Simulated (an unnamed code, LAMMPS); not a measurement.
# Charge trapping in a frame of amorphous poly(vinyl fluoride) (as short chains C22F10H36) from 300 K (136 atoms), part 3 of 4

Aim: add and remove one electron in a frame of amorphous poly(vinyl fluoride) (as short chains C22F10H36) from 300 K (136 atoms), with atoms held and relaxed, and read trapping energy and localisation.

unnamed code; Kohn-Sham DFT, LDA, PAW (set soft_2), plane waves.

The cell: 44 C, 20 F and 72 H. The network of contacts between molecules at the start is that of the classical potential that made the cell. Sampling is at Γ alone, for a cell whose shortest periodic width is 11 Å.

So far. Step 3 (Relaxation): The relaxation converged after 11 steps, 5.45 eV below its start, with a largest force component of 0.032 eV/Å. Step 5 (An extra electron, atoms held): An extra electron, atoms held: the energy stands 4.54 eV above that of the reference, with a moment of 1.00 μB.

**6. An extra electron, atoms relaxed**

The atoms now respond to the charge; the energy gained comes from screening by the atoms, from trapping if the charge localises, and from any strain left in the reference.

input.yaml reads:

```yaml
crystal:
  lattice:
    - [10.78108, 0.0, 0.0]
    - [0.0, 10.78108, 0.0]
    - [0.0, 0.0, 10.78108]
  atoms:
    [... the 136 atom lines of step 4 ...]
total_charge: -1
kpoints:
  mp_grid: { grid: [1, 1, 1] }
hamiltonian:
  xc: lda
scf:
  occupations: { method: fermi_dirac, width: 0.01 }
  lower_state_search: "off"
output:
  forces: true
magnetization:
  spin_polarized: true
  initial_magnetization: 1
relax:
  f_tol: 0.05
  max_steps: 90
```

Started as:

```
> dft run input.yaml --threads 4 --pin off --max-ram 8192MiB --backend cpu --events-out ev --progress --plain --runs-dir out
```

Numbers of over 12 decimals in the logs are rounded to 6 here.

The log of the run:

```text
[...]
Crystal: 136 atoms, lattice volume = 1253.103 Å³
Basis set: ecut = 420 eV, 24405 PW (Γ)
Bands: 331, of which v1, the nominal top of the filled ones, is band 195 counted from 1 (194 counted from 0)
Symmetry: 1 space group operations
[...]
k-points: 1
[...]
Starting moments: Σ|m| = 1 μB on 136 of 136 sites
[...]
SCF iter   1: F=—  HF=-27839.862954 eV  |F-HF|=—  |Δ(HF+E_count)|=         —  Δρ=8.95e-2 (↑8.95e-2 ↓8.93e-2)  dr2=4.88e2  dr2_m=3.85e-2  M=1.000 μB ∫|m|=1.014 μB  β_m=1.00  ethr=3.10e-3  ⟨swp⟩=6.0  Hψ=2704  notcnv=0  defer=150
[...]
SCF iter  13: F=-27688.970967 eV  HF=-27688.970966 eV  |F-HF|=1.35e-6  |Δ(HF+E_count)|=   1.00e-5  Δρ=1.08e-5 (↑1.08e-5 ↓9.66e-6)  dr2=1.12e-5  dr2_m=6.84e-8  M=1.000 μB ∫|m|=1.026 μB  ethr=1.61e-8  ⟨swp⟩=3.0  Hψ=1328  notcnv=0
SCF 1 converged in 13 iterations: F = -27688.970967 eV  dr2 = 1.12e-5
[...]
relax step   1: F+E_penalty+E_count = -27688.97096693 eV  Δ(F+E_penalty+E_count) = +0.000e0 eV  max|allowed force component| = 1.818e-1 eV/Å  Δτ_max = 0.0000 Å  (13 SCF iters, dr2 threshold 6.25e-5 eV, accepted)
[... from here on, the SCF cycles and remarks between the steps are left out ...]
relax step   2: F+E_penalty+E_count = -27689.00735492 eV  Δ(F+E_penalty+E_count) = -3.639e-2 eV  max|allowed force component| = 9.700e-2 eV/Å  Δτ_max = 0.0648 Å  (10 SCF iters, accepted)
relax step   3: F+E_penalty+E_count = -27689.03544547 eV  Δ(F+E_penalty+E_count) = -2.809e-2 eV  max|allowed force component| = 1.395e-1 eV/Å  Δτ_max = 0.1449 Å  (10 SCF iters, accepted)
relax step   4: F+E_penalty+E_count = -27689.04751601 eV  Δ(F+E_penalty+E_count) = -1.207e-2 eV  max|allowed force component| = 1.103e-1 eV/Å  Δτ_max = 0.1012 Å  (8 SCF iters, dr2 threshold 5.54e-6 eV, accepted)
relax step   5: F+E_penalty+E_count = -27689.05742684 eV  Δ(F+E_penalty+E_count) = -9.911e-3 eV  max|allowed force component| = 1.487e-1 eV/Å  Δτ_max = 0.1395 Å  (8 SCF iters, dr2 threshold 7.60e-6 eV, accepted)
relax step   6: F+E_penalty+E_count = -27689.06227345 eV  Δ(F+E_penalty+E_count) = -4.847e-3 eV  max|allowed force component| = 8.332e-2 eV/Å  Δτ_max = 0.0639 Å  (6 SCF iters, dr2 threshold 1.38e-5 eV, accepted)
relax step   7: F+E_penalty+E_count = -27689.06647843 eV  Δ(F+E_penalty+E_count) = -4.205e-3 eV  max|allowed force component| = 4.919e-2 eV/Å  Δτ_max = 0.0719 Å  (9 SCF iters, accepted)
relax step   8: F+E_penalty+E_count = -27689.06905044 eV  Δ(F+E_penalty+E_count) = -2.572e-3 eV  max|allowed force component| = 6.941e-2 eV/Å  Δτ_max = 0.0932 Å  (9 SCF iters, accepted)
relax step   9: F+E_penalty+E_count = -27689.07067345 eV  Δ(F+E_penalty+E_count) = -1.623e-3 eV  max|allowed force component| = 5.033e-2 eV/Å  Δτ_max = 0.0426 Å  (8 SCF iters, accepted)
relax step  10: F+E_penalty+E_count = -27689.07285735 eV  Δ(F+E_penalty+E_count) = -2.184e-3 eV  max|allowed force component| = 5.165e-2 eV/Å  Δτ_max = 0.0827 Å  (9 SCF iters, accepted)
relax step  11: F+E_penalty+E_count = -27689.07384220 eV  Δ(F+E_penalty+E_count) = -9.849e-4 eV  max|allowed force component| = 5.908e-2 eV/Å  Δτ_max = 0.0638 Å  (9 SCF iters, accepted)
relax step  12: F+E_penalty+E_count = -27689.07477260 eV  Δ(F+E_penalty+E_count) = -9.304e-4 eV  max|allowed force component| = 7.330e-2 eV/Å  Δτ_max = 0.0729 Å  (6 SCF iters, dr2 threshold 3.49e-6 eV, accepted)
relax step  13: F+E_penalty+E_count = -27689.07558622 eV  Δ(F+E_penalty+E_count) = -8.136e-4 eV  max|allowed force component| = 8.756e-2 eV/Å  Δτ_max = 0.0694 Å  (6 SCF iters, dr2 threshold 5.37e-6 eV, accepted)
relax step  14: F+E_penalty+E_count = -27689.07643127 eV  Δ(F+E_penalty+E_count) = -8.451e-4 eV  max|allowed force component| = 1.097e-1 eV/Å  Δτ_max = 0.0795 Å  (6 SCF iters, dr2 threshold 7.67e-6 eV, accepted)
relax step  15: F+E_penalty+E_count = -27689.07730411 eV  Δ(F+E_penalty+E_count) = -8.728e-4 eV  max|allowed force component| = 1.194e-1 eV/Å  Δτ_max = 0.0675 Å  (6 SCF iters, dr2 threshold 1.20e-5 eV, accepted)
relax step  16: F+E_penalty+E_count = -27689.07843839 eV  Δ(F+E_penalty+E_count) = -1.134e-3 eV  max|allowed force component| = 1.502e-1 eV/Å  Δτ_max = 0.1073 Å  (6 SCF iters, dr2 threshold 1.43e-5 eV, accepted)
relax step  17: F+E_penalty+E_count = -27689.07932760 eV  Δ(F+E_penalty+E_count) = -8.892e-4 eV  max|allowed force component| = 1.526e-1 eV/Å  Δτ_max = 0.0632 Å  (5 SCF iters, dr2 threshold 2.26e-5 eV, accepted)
relax step  18: F+E_penalty+E_count = -27689.08056213 eV  Δ(F+E_penalty+E_count) = -1.235e-3 eV  max|allowed force component| = 1.719e-1 eV/Å  Δτ_max = 0.1116 Å  (6 SCF iters, dr2 threshold 2.33e-5 eV, accepted)
relax step  19: F+E_penalty+E_count = -27689.08164651 eV  Δ(F+E_penalty+E_count) = -1.084e-3 eV  max|allowed force component| = 1.526e-1 eV/Å  Δτ_max = 0.0523 Å  (5 SCF iters, dr2 threshold 2.95e-5 eV, accepted)
relax step  20: F+E_penalty+E_count = -27689.08381018 eV  Δ(F+E_penalty+E_count) = -2.164e-3 eV  max|allowed force component| = 1.127e-1 eV/Å  Δτ_max = 0.1067 Å  (6 SCF iters, dr2 threshold 1.84e-5 eV, accepted)
relax step  21: F+E_penalty+E_count = -27689.08492840 eV  Δ(F+E_penalty+E_count) = -1.118e-3 eV  max|allowed force component| = 1.534e-1 eV/Å  Δτ_max = 0.1737 Å  (7 SCF iters, dr2 threshold 6.94e-6 eV, accepted)
relax step  22: F+E_penalty+E_count = -27689.08673237 eV  Δ(F+E_penalty+E_count) = -1.804e-3 eV  max|allowed force component| = 9.964e-2 eV/Å  Δτ_max = 0.0134 Å  (4 SCF iters, dr2 threshold 1.28e-5 eV, accepted)
relax step  23: F+E_penalty+E_count = -27689.08810579 eV  Δ(F+E_penalty+E_count) = -1.373e-3 eV  max|allowed force component| = 7.015e-2 eV/Å  Δτ_max = 0.0316 Å  (6 SCF iters, dr2 threshold 4.19e-6 eV, accepted)
relax step  24: F+E_penalty+E_count = -27689.09123159 eV  Δ(F+E_penalty+E_count) = -3.126e-3 eV  max|allowed force component| = 5.823e-2 eV/Å  Δτ_max = 0.1155 Å  (9 SCF iters, accepted)
relax step  25: F+E_penalty+E_count = -27689.09118689 eV  Δ(F+E_penalty+E_count) = +4.470e-5 eV  max|allowed force component| = 2.156e-1 eV/Å  Δτ_max = 0.1958 Å  (10 SCF iters, rejected (line search))
relax step  26: F+E_penalty+E_count = -27689.09403214 eV  Δ(F+E_penalty+E_count) = -2.801e-3 eV  max|allowed force component| = 4.072e-2 eV/Å  Δτ_max = 0.0935 Å  (9 SCF iters, accepted)
relax step  27: F+E_penalty+E_count = -27689.09710377 eV  Δ(F+E_penalty+E_count) = -3.072e-3 eV  max|allowed force component| = 4.183e-2 eV/Å  Δτ_max = 0.0959 Å  (9 SCF iters, accepted)
relax step  28: F+E_penalty+E_count = -27689.10127039 eV  Δ(F+E_penalty+E_count) = -4.167e-3 eV  max|allowed force component| = 1.000e-1 eV/Å  Δτ_max = 0.1445 Å  (9 SCF iters, accepted)
relax step  29: F+E_penalty+E_count = -27689.10675796 eV  Δ(F+E_penalty+E_count) = -5.488e-3 eV  max|allowed force component| = 1.413e-1 eV/Å  Δτ_max = 0.1945 Å  (7 SCF iters, dr2 threshold 1.00e-5 eV, accepted)
relax step  30: F+E_penalty+E_count = -27689.11260477 eV  Δ(F+E_penalty+E_count) = -5.847e-3 eV  max|allowed force component| = 1.939e-1 eV/Å  Δτ_max = 0.1925 Å  (6 SCF iters, dr2 threshold 2.00e-5 eV, accepted)
relax step  31: F+E_penalty+E_count = -27689.12060389 eV  Δ(F+E_penalty+E_count) = -7.999e-3 eV  max|allowed force component| = 2.573e-1 eV/Å  Δτ_max = 0.1504 Å  (6 SCF iters, dr2 threshold 3.76e-5 eV, accepted)
relax step  32: F+E_penalty+E_count = -27689.13356527 eV  Δ(F+E_penalty+E_count) = -1.296e-2 eV  max|allowed force component| = 3.118e-1 eV/Å  Δτ_max = 0.1943 Å  (6 SCF iters, dr2 threshold 6.62e-5 eV, accepted)
relax step  33: F+E_penalty+E_count = -27689.14464254 eV  Δ(F+E_penalty+E_count) = -1.108e-2 eV  max|allowed force component| = 3.239e-1 eV/Å  Δτ_max = 0.1442 Å  (6 SCF iters, dr2 threshold 9.72e-5 eV, accepted)
relax step  34: F+E_penalty+E_count = -27689.15318851 eV  Δ(F+E_penalty+E_count) = -8.546e-3 eV  max|allowed force component| = 3.224e-1 eV/Å  Δτ_max = 0.1990 Å  (6 SCF iters, dr2 threshold 1.00e-4 eV, accepted)
relax step  35: F+E_penalty+E_count = -27689.15971293 eV  Δ(F+E_penalty+E_count) = -6.524e-3 eV  max|allowed force component| = 2.224e-1 eV/Å  Δτ_max = 0.0283 Å  (5 SCF iters, dr2 threshold 1.00e-4 eV, accepted)
relax step  36: F+E_penalty+E_count = -27689.16625560 eV  Δ(F+E_penalty+E_count) = -6.543e-3 eV  max|allowed force component| = 7.270e-2 eV/Å  Δτ_max = 0.0740 Å  (6 SCF iters, dr2 threshold 2.35e-5 eV, accepted)
relax step  37: F+E_penalty+E_count = -27689.16795091 eV  Δ(F+E_penalty+E_count) = -1.695e-3 eV  max|allowed force component| = 2.178e-2 eV/Å  Δτ_max = 0.0471 Å  (8 SCF iters, accepted)
SCF converged after 8 iterations
Magnetization: 1.0000 μB (195.0000 up, 194.0000 down)
Absolute magnetization: 1.0318 μB (∫|ρ↑−ρ↓|, with the PAW one-centre terms)
[...]
Per-site moments (μB) at R_I (Å): [(0.000567736, 0.454531), (0.000361787, 0.455259), (-5.338845833272069e-5, 0.457394), (0.00071616, 0.577515), (0.00198854, [...]
Free energy (F): -27689.167951 eV
[...]
Internal energy: -27689.167951 eV  (E = F + TS)
E sigma→0 (E₀):  -27689.167951 eV
Entropy (-TS):   -0.000000 eV (-0.000 meV/atom)
Fermi energy:    4.471199 eV
[...]
--- Forces (eV/Å), atoms counted from 1 ---
  atom   1  C      0.00024484    -0.00093570     0.00323053
  atom   2  C     -0.00049675    -0.00001368    -0.00097387
  atom   3  C      0.00075730    -0.00075302    -0.00170130
  atom   4  F     -0.00105706     0.00335019    -0.00098201
  atom   5  C     -0.00065661    -0.00232591     0.00180937
  atom   6  C     -0.00173237     0.00074586     0.00074311
  atom   7  F     -0.00012562     0.00019286    -0.00172303
  atom   8  C      0.00060205     0.00051140     0.00358398
  atom   9  C     -0.00048193    -0.00108574     0.00315152
  atom  10  F      0.00047873     0.00062655    -0.00163052
  atom  11  C     -0.00211122     0.00280556     0.00131884
  atom  12  C      0.00102591     0.00002983    -0.00150242
  atom  13  F     -0.00073247     0.00129464     0.00413134
  atom  14  C     -0.00263618     0.00099620    -0.00014762
[...]
atom 135  H     -0.00004484    -0.00239098     0.00163146
  atom 136  H     -0.00045544    -0.00161399     0.00052288
  max |Σ_I F_I| component: 2.33e-4 eV/Å
--- Relaxed structure (37 steps of the walk, 36 accepted, 0 SCFs on fresh bases) ---
  F+E_penalty+E_count = -27689.16795091 eV   max|allowed force component| = 2.178e-2 eV/Å
  atoms:
    - { symbol: C, position: [0.701567, 0.601904, 0.494997] }
    - { symbol: C, position: [0.588555, 0.677596, 0.461809] }
    - { symbol: C, position: [0.619409, 0.794982, 0.393402] }
    - { symbol: F, position: [0.513293, 0.869812, 0.391517] }
[...]
- { symbol: H, position: [0.881066, 0.103333, 0.801976] }
```

Elapsed: 8.2 min, on 4 threads of Arm Neoverse V1, shared host; peak memory 2.2 GiB; 32 min of CPU time.

The relaxation converged after 37 steps, 0.197 eV below its start, with a largest force component of 0.022 eV/Å.

An extra electron, atoms relaxed: the energy stands 4.35 eV above that of the reference, with a moment of 1.00 μB.

**7. An extra electron, levels at the relaxed geometry**

A single point at the new geometry gives levels and spin density.

input.yaml reads:

```yaml
crystal:
  lattice:
    - [10.78108, 0.0, 0.0]
    - [0.0, 10.78108, 0.0]
    - [0.0, 0.0, 10.78108]
  atoms:
    - { symbol: C, position: [0.70157, 0.6019, 0.495] }
    - { symbol: C, position: [0.58856, 0.6776, 0.46181] }
    - { symbol: C, position: [0.61941, 0.79498, 0.3934] }
    - { symbol: F, position: [0.51329, 0.86981, 0.39152] }
    - { symbol: C, position: [0.65983, 0.77435, 0.26163] }
    - { symbol: C, position: [0.66776, 0.89136, 0.18742] }
    [... 124 atom lines left out ...]
    - { symbol: H, position: [0.99076, 0.02618, 0.5569] }
    - { symbol: H, position: [0.86016, 0.00016, 0.45999] }
    - { symbol: H, position: [0.7248, 0.00443, 0.65459] }
    - { symbol: H, position: [0.98001, 0.97312, 0.77775] }
    - { symbol: H, position: [0.83388, 0.95331, 0.85293] }
    - { symbol: H, position: [0.88107, 0.10333, 0.80198] }
total_charge: -1
kpoints:
  mp_grid: { grid: [1, 1, 1] }
hamiltonian:
  xc: lda
scf:
  occupations: { method: fermi_dirac, width: 0.01 }
  lower_state_search: "off"
output:
  forces: true
  stress: true
  populations: true
  dos:
    method: { smearing: { sigma: 0.08 } }
    de: 0.1
    projected: { site_lists: { C: [C], F: [F], H: [H] } }
  eigenvalues: true
  write_density: true
  write_potential: true
  volumetric_format: npy
magnetization:
  spin_polarized: true
  initial_magnetization: 1
```

The log of the run:

```text
[...]
Crystal: 136 atoms, lattice volume = 1253.103 Å³
Basis set: ecut = 420 eV, 24405 PW (Γ)
Bands: 331, of which v1, the nominal top of the filled ones, is band 195 counted from 1 (194 counted from 0)
Symmetry: 1 space group operations
[...]
k-points: 1
[...]
Starting moments: Σ|m| = 1 μB on 136 of 136 sites
[...]
SCF iter   1: F=—  HF=-27837.258831 eV  |F-HF|=—  |Δ(HF+E_count)|=         —  Δρ=8.87e-2 (↑8.87e-2 ↓8.86e-2)  dr2=4.78e2  dr2_m=1.80e-2  M=1.000 μB ∫|m|=1.014 μB  β_m=1.00  ethr=3.10e-3  ⟨swp⟩=6.0  Hψ=2700  notcnv=0  defer=148
[...]
SCF iter  15: F=-27689.167944 eV  HF=-27689.167944 eV  |F-HF|=4.58e-10  |Δ(HF+E_count)|=   9.10e-8  Δρ=6.15e-7 (↑6.15e-7 ↓5.80e-7)  dr2=2.15e-8  dr2_m=1.35e-10  M=1.000 μB ∫|m|=1.031 μB  ethr=2.57e-11  ⟨swp⟩=21.0  Hψ=6128  notcnv=0
SCF 1 converged in 15 iterations: F = -27689.167944 eV  dr2 = 2.15e-8
[...]
SCF converged after 15 iterations
Magnetization: 1.0000 μB (195.0000 up, 194.0000 down)
Absolute magnetization: 1.0318 μB (∫|ρ↑−ρ↓|, with the PAW one-centre terms)
[...]
Per-site moments (μB) at R_I (Å): [(0.000567624, 0.454500), (0.000361876, 0.455278), (-5.339331997197389e-5, 0.457404), (0.000716225, 0.577528), (0.00198852, 0.456173), [...]
Free energy (F): -27689.167944 eV
[...]
Internal energy: -27689.167944 eV  (E = F + TS)
E sigma→0 (E₀):  -27689.167944 eV
Entropy (-TS):   -0.000000 eV (-0.000 meV/atom)
Fermi energy:    4.471182 eV
[...]
--- Forces (eV/Å), atoms counted from 1 ---
  atom   1  C     -0.00069710     0.00268802     0.00235094
  atom   2  C     -0.00221940    -0.00248860     0.00007185
  atom   3  C      0.00127350     0.00135132     0.00049207
  atom   4  F     -0.00036731     0.00292065    -0.00129240
  atom   5  C     -0.00060073    -0.00342585    -0.00065577
  atom   6  C     -0.00340110     0.00161401     0.00090486
  atom   7  F     -0.00030261     0.00003602    -0.00215733
  atom   8  C      0.00164872     0.00212879     0.00491607
  atom   9  C     -0.00266275    -0.00159963     0.00062184
  atom  10  F      0.00032467     0.00074563    -0.00132289
  atom  11  C     -0.00432240     0.00300631     0.00246883
  atom  12  C      0.00318032    -0.00076754     0.00014166
  atom  13  F     -0.00093572     0.00140223     0.00324642
  atom  14  C     -0.00033234     0.00211435    -0.00081060
[...]
atom 135  H     -0.00150660    -0.00349817     0.00327999
  atom 136  H     -0.00088980    -0.00083026     0.00054026
  max |Σ_I F_I| component: 2.63e-4 eV/Å
--- Stress (GPa, compression-positive) ---
       -0.668263       0.019890      -0.085251
        0.019890      -0.741930      -0.033073
       -0.085251      -0.033073      -0.554730
  P = ⅓ Tr σ = -0.6550 GPa (-6.550 kbar)
--- Band table (eV) ---
[...]
--- Löwdin populations: 136 sites ---
  site symbol       q [e]    m [muB]
     0      C      4.4902     0.0014
     1      C      4.2932     0.0015
     2      C      3.7949     0.0008
[...]
135      H      0.7964     0.0001
  spilling = 0.010340 (of n_electrons = 389.000000)
```

Elapsed: 40 s, on 4 threads; peak memory 2.3 GiB.

An extra electron, levels at the relaxed geometry: the energy stands 4.35 eV above that of the reference, with a moment of 1.00 μB.

The levels nearest the highest filled one (over half full), pooled over k-points and spins:

| level less the highest filled one (eV) | occupation |
| --- | --- |
| -5.95 | 1 |
| -5.91 | 1 |
| -5.90 | 1 |
| 0 | 1 |
| 0.317 | 0 |
| 0.422 | 0 |
| 0.541 | 0 |
| 0.551 | 0 |

Spin density in the ac plane at fractional y = 0.184, with atoms of C and F and H within 0.2 Å of it.

Ten even steps from '_' (-1.13 × 1e-3 e/Å³) to '@' (2.56 × 1e-3 e/Å³), each cell a mean:
```
------==++%%##--::::::::--====----------::------------------
------====****==----------##@@**==--------------------------
--------==++++++==--------++**%%++--------::----------------
--------------======----::::::----------::::----------------
------------::--====------::::::--------::------------------
--------------++%%**--::::::::::----------------------------
----------------====----::::::------------------------------
------------------------------------------------------------
------------------------------------------------------------
------------------------------------------------------------
--------------------------------------------==----==--====--
--------------------------------------------++++----::--==--
--------------------------------==--------------------------
::------------------------------------------------------::::
::----------------------------------------------------::::::
------------------------------------------------------------
==============--------------------::--------------====++++++
++++++++++++======--------------------++==------====++++++++
**********++==========------::..::::--==--------====++++++++
********++++==========----====__::--::::--------======++++++
++++****++==------======----==--::------------------======++
==++++**++==--::::--====--------------------------------====
====++++++++--::::..--==----------------::------------------
----====++@@##----::::----::::::------::--------------------
```
Columns run along a (10.8 Å), rows up along c (10.8 Å). Atoms in or near the plane, at fractional coordinates: C at (0.29, 0.79), C at (0.43, 0.78), C at (0.50, 0.91), F at (0.49, 0.18), C at (0.86, 0.54), F at (0.74, 0.51), H at (0.31, 0.05), H at (0.68, 0.83), H at (0.66, 0.26), H at (0.54, 0.45), H at (0.33, 0.48), H at (0.12, 0.49), H at (0.94, 0.36).

[end of part 3 of 4]

[Logs are printed without paths, hosts, clocks, repeated set-up lines and the standing remarks that a program may print on its own settings, such as how far it seeks lower states.]

[Hosts, paths, dates, database ids (printed as entryN), source tags and the programs' standing remarks are cut or masked in the printed files.]
